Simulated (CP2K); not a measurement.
## Core excitations of hydrogen sulfide

Aim: the absorption lines of gas-phase hydrogen sulfide (S L₂,₃ edge), atom by atom, and how they depend on functional, basis and the core-level correction.

Program: CP2K 2026.2. Level of theory: linear-response TDDFT with core-valence separation, all-electron GAPW. Results are calculated unless marked as measured.

Most raw output is cut from this account.

### Step 1. Set-up

Bond lengths: S1–H2 1.341 Å, S1–H3 1.341 Å. Angles: H2–S1–H3 93.4°.

### Step 2. Geometry

The start structure is a rough guess, built from the bonding pattern.

Contents of run.inp:

```
&GLOBAL
  PROJECT mol
  RUN_TYPE GEO_OPT
  PRINT_LEVEL LOW
  PREFERRED_DIAG_LIBRARY SCALAPACK
&END GLOBAL
&MOTION
  &GEO_OPT
    OPTIMIZER BFGS
    MAX_ITER 60
    MAX_FORCE 6.0E-4
    MAX_DR 6.0E-3
    RMS_DR 3.0E-3
  &END GEO_OPT
&END MOTION
&FORCE_EVAL
  &DFT
    BASIS_SET_FILE_NAME BASIS_MOLOPT_UZH
    POTENTIAL_FILE_NAME POTENTIAL_UZH
    CHARGE 0
    &MGRID
      CUTOFF 320
      REL_CUTOFF 40
    &END MGRID
    &SCF
      EPS_SCF 1.0E-6
      MAX_SCF 60
    &END SCF
    &XC
      &XC_FUNCTIONAL PBE
      &END XC_FUNCTIONAL
    &END XC
  &END DFT
  &SUBSYS
    &CELL
      ABC 9 9 9
      PERIODIC XYZ
    &END CELL
    &TOPOLOGY
      &CENTER_COORDINATES
      &END CENTER_COORDINATES
    &END TOPOLOGY
    &COORD
      S    -0.036100    0.612200    0.000000
      H    -0.956000   -0.363500    0.000000
      H     0.992100   -0.248700    0.000000
    &END COORD
    &KIND S
      BASIS_SET TZV2P-MOLOPT-PBE-GTH-q6
      POTENTIAL GTH-PBE-q6
    &END KIND
    &KIND H
      BASIS_SET TZV2P-MOLOPT-PBE-GTH-q1
      POTENTIAL GTH-PBE-q1
    &END KIND
  &END SUBSYS
&END FORCE_EVAL
```

Run with:

```
> OMP_NUM_THREADS=2 cp2k.psmp -i run.inp -o run.out
```

The job ended after 9.5 s (2 threads of Arm Neoverse V2, shared host; peak memory 0.49 GiB; 17 s of CPU time).

The optimisation converged. Bond lengths (Å): S–H 1.350.

### Step 3. S L₂,₃ edge, PBEh(45%), aug-cc-pVTZ

One atom of each bonding pattern is excited: S1 (bonded to 2 H).

Contents of run.inp:

```
&GLOBAL
  PROJECT mol
  RUN_TYPE ENERGY
  PRINT_LEVEL LOW
  PREFERRED_DIAG_LIBRARY SCALAPACK
&END GLOBAL
&FORCE_EVAL
  &DFT
    BASIS_SET_FILE_NAME EMSL_BASIS_SETS
    POTENTIAL_FILE_NAME POTENTIAL
    AUTO_BASIS RI_XAS MEDIUM
    CHARGE 0
    &MGRID
      CUTOFF 300
      REL_CUTOFF 50
      NGRIDS 5
    &END MGRID
    &QS
      METHOD GAPW
    &END QS
    &POISSON
      PERIODIC NONE
      PSOLVER WAVELET
    &END POISSON
    &SCF
      SCF_GUESS ATOMIC
      EPS_SCF 1.0E-07
      MAX_SCF 60
    &END SCF
    &RELATIVISTIC
      METHOD ZORA
      ZORA_TYPE MP
      TRANSFORMATION ATOM
    &END RELATIVISTIC
    &XC
      &XC_FUNCTIONAL
        &HYB_GGA_XC_PBEH
          _BETA 0.45
        &END HYB_GGA_XC_PBEH
      &END XC_FUNCTIONAL
      &HF
        FRACTION 0.45
        &MEMORY
          MAX_MEMORY 3000
        &END MEMORY
      &END HF
    &END XC
    &XAS_TDP
      &DONOR_STATES
        DEFINE_EXCITED BY_INDEX
        ATOM_LIST 1
        STATE_TYPES 2p
        N_SEARCH 5
        LOCALIZE
      &END DONOR_STATES
      TAMM_DANCOFF T
      N_EXCITED 16
      EXCITATIONS RCS_SINGLET
      EXCITATIONS RCS_TRIPLET
      SOC
      GRID S 150 200
      &KERNEL
        RI_REGION 3
        &XC_FUNCTIONAL
          &HYB_GGA_XC_PBEH
            _BETA 0.45
          &END HYB_GGA_XC_PBEH
        &END XC_FUNCTIONAL
        &EXACT_EXCHANGE
          FRACTION 0.45
        &END EXACT_EXCHANGE
      &END KERNEL
    &END XAS_TDP
    &LOCALIZE
    &END LOCALIZE
  &END DFT
  &SUBSYS
    &CELL
      ABC 10 10 10
      PERIODIC NONE
    &END CELL
    &TOPOLOGY
      &CENTER_COORDINATES
      &END CENTER_COORDINATES
    &END TOPOLOGY
    &COORD
      S    -0.036967    0.627158    0.000000
      H    -0.945818   -0.370416    0.000000
      H     0.982785   -0.256741    0.000000
    &END COORD
    &KIND S
      BASIS_SET aug-cc-pVTZ
      POTENTIAL ALL
    &END KIND
    &KIND H
      BASIS_SET aug-cc-pVTZ
      POTENTIAL ALL
    &END KIND
  &END SUBSYS
&END FORCE_EVAL
```

Elapsed: 20 s, on 2 threads; peak memory 0.96 GiB; 34 s of CPU time.

96 basis functions. The leading line of an atom is its first one with 35 % of the strongest within 2.5 eV of its lowest line over the strength cut. The first lines with a strength over 0.0003, states within 0.01 eV together:

```
              atom  energy (eV)  states  strength, one atom
S1 (bonded to 2 H)       162.33       1              0.0006
                         162.66       1              0.0027
                         162.90       1              0.0025
                         163.16       2              0.0003
                         163.50       1              0.0050
                         163.52       1              0.0012
                         163.61       1              0.0025
```

Broadened with Gaussians of full width 0.5 eV, alike atoms added (oscillator strength per eV; rows of zeros left out):

```
E (eV)    sum
162.25  0.002
162.50  0.006
162.75  0.009
163.00  0.007
163.25  0.010
163.50  0.019
163.75  0.016
164.00  0.008
164.25  0.007
164.50  0.014
164.75  0.011
165.00  0.003
165.75  0.002
166.00  0.008
166.25  0.011
166.50  0.006
166.75  0.004
167.00  0.012
167.25  0.018
167.50  0.020
167.75  0.038
168.00  0.034
168.25  0.016
168.50  0.008
168.75  0.016
169.00  0.024
169.25  0.011
169.50  0.001
170.25  0.001
170.50  0.004
170.75  0.008
171.00  0.005
171.25  0.006
171.50  0.005
171.75  0.005
172.00  0.011
172.25  0.015
172.50  0.010
172.75  0.003
173.00  0.002
173.25  0.006
```

### Step 4. GW2X correction, S L₂,₃ edge

Changed: GW2X switched on. The orbitals of the earlier run with this functional and basis are copied in, so most of the SCF is skipped.

run.inp, as its differences from that of step 3:

```diff
@@ -25,3 +25,3 @@
     &SCF
-      SCF_GUESS ATOMIC
+      SCF_GUESS RESTART
       EPS_SCF 1.0E-07
@@ -72,2 +72,4 @@
       &END KERNEL
+      &GW2X
+      &END GW2X
     &END XAS_TDP
```

It took 12 s on 2 threads; peak memory 0.98 GiB.

The closing ENERGY line (-400.224 Ha) differs from the SCF total energy (-400.810 Ha); it is printed after the GW2X step and isn't used here.

The lowest line over the strength cut lies at 165.02 eV, against 162.33 eV (PBEh(45%), aug-cc-pVTZ).

Core ionisation energies at this level: S1 169.69/169.77/170.87 eV; the 2p½ level lies 1.14 eV above the 2p3/2 pair.

### Step 5. Another functional, S L₂,₃ edge

Changed: functional from PBEh(45%) to PBE.

run.inp, as its differences from that of step 3:

```diff
@@ -36,12 +36,5 @@
       &XC_FUNCTIONAL
-        &HYB_GGA_XC_PBEH
-          _BETA 0.45
-        &END HYB_GGA_XC_PBEH
+        &PBE
+        &END PBE
       &END XC_FUNCTIONAL
-      &HF
-        FRACTION 0.45
-        &MEMORY
-          MAX_MEMORY 3000
-        &END MEMORY
-      &END HF
     &END XC
@@ -64,9 +57,5 @@
         &XC_FUNCTIONAL
-          &HYB_GGA_XC_PBEH
-            _BETA 0.45
-          &END HYB_GGA_XC_PBEH
+          &PBE
+          &END PBE
         &END XC_FUNCTIONAL
-        &EXACT_EXCHANGE
-          FRACTION 0.45
-        &END EXACT_EXCHANGE
       &END KERNEL
```

Run time: 15 s. Hardware: 2 threads; peak memory 0.72 GiB.

The lowest line over the strength cut lies at 154.09 eV, against 162.33 eV (PBEh(45%), aug-cc-pVTZ).

### Step 6. Another basis, S L₂,₃ edge

Changed: basis from aug-cc-pVTZ to pc-1.

run.inp, as its differences from that of step 3:

```diff
@@ -91,3 +91,3 @@
     &KIND S
-      BASIS_SET aug-cc-pVTZ
+      BASIS_SET pc-1
       POTENTIAL ALL
@@ -95,3 +95,3 @@
     &KIND H
-      BASIS_SET aug-cc-pVTZ
+      BASIS_SET pc-1
       POTENTIAL ALL
```

It took 11 s on 2 threads; peak memory 0.8 GiB; 17 s of CPU time.

The lowest line over the strength cut lies at 162.96 eV, against 162.33 eV (PBEh(45%), aug-cc-pVTZ).

```
              atom  energy (eV)  states  strength, one atom
S1 (bonded to 2 H)       162.96       1              0.0018
                         163.22       1              0.0023
                         163.61       1              0.0011
                         163.76       1              0.0057
```

### Step 7. Another basis, S L₂,₃ edge

Changed: basis from aug-cc-pVTZ to aug-pc-1.

run.inp, as its differences from that of step 3:

```diff
@@ -91,3 +91,3 @@
     &KIND S
-      BASIS_SET aug-cc-pVTZ
+      BASIS_SET aug-pc-1
       POTENTIAL ALL
@@ -95,3 +95,3 @@
     &KIND H
-      BASIS_SET aug-cc-pVTZ
+      BASIS_SET aug-pc-1
       POTENTIAL ALL
```

Run time: 14 s. Hardware: 2 threads; peak memory 0.8 GiB.

The lowest line over the strength cut lies at 162.91 eV, against 162.33 eV (PBEh(45%), aug-cc-pVTZ).

```
              atom  energy (eV)  states  strength, one atom
S1 (bonded to 2 H)       162.91       1              0.0020
                         163.16       1              0.0024
                         163.49       1              0.0013
                         163.61       1              0.0048
```

### Step 8. The S L₂,₃ edge level by level

```
           level  exact exchange (%)  S1 (eV)
             PBE                   0    154.2
       PBEh(45%)                  45    162.8
PBEh(45%) + GW2X                  45    165.5
```

First maxima of the broadened partial spectra.

### Step 9. What came out

```json
{
  "S L₂,₃ edge, leading lines, PBEh(45%) + GW2X": "S1 165.37 eV"
}
```

What this shows: Lines are vertical, at one geometry, with no vibrational structure. GW2X ionisation energies and lines can be off by 1 to 2 eV either way, and a good line position may hide errors that cancel. Rydberg lines, and the discretised continuum above threshold, depend on the basis and the box.

[Logs are printed without paths, hosts, clocks, repeated set-up lines and the standing remarks that a program may print on its own settings, such as how far it seeks lower states.]

[Hosts, paths, dates, database ids (printed as entryN), source tags and the programs' standing remarks are cut or masked in the printed files.]
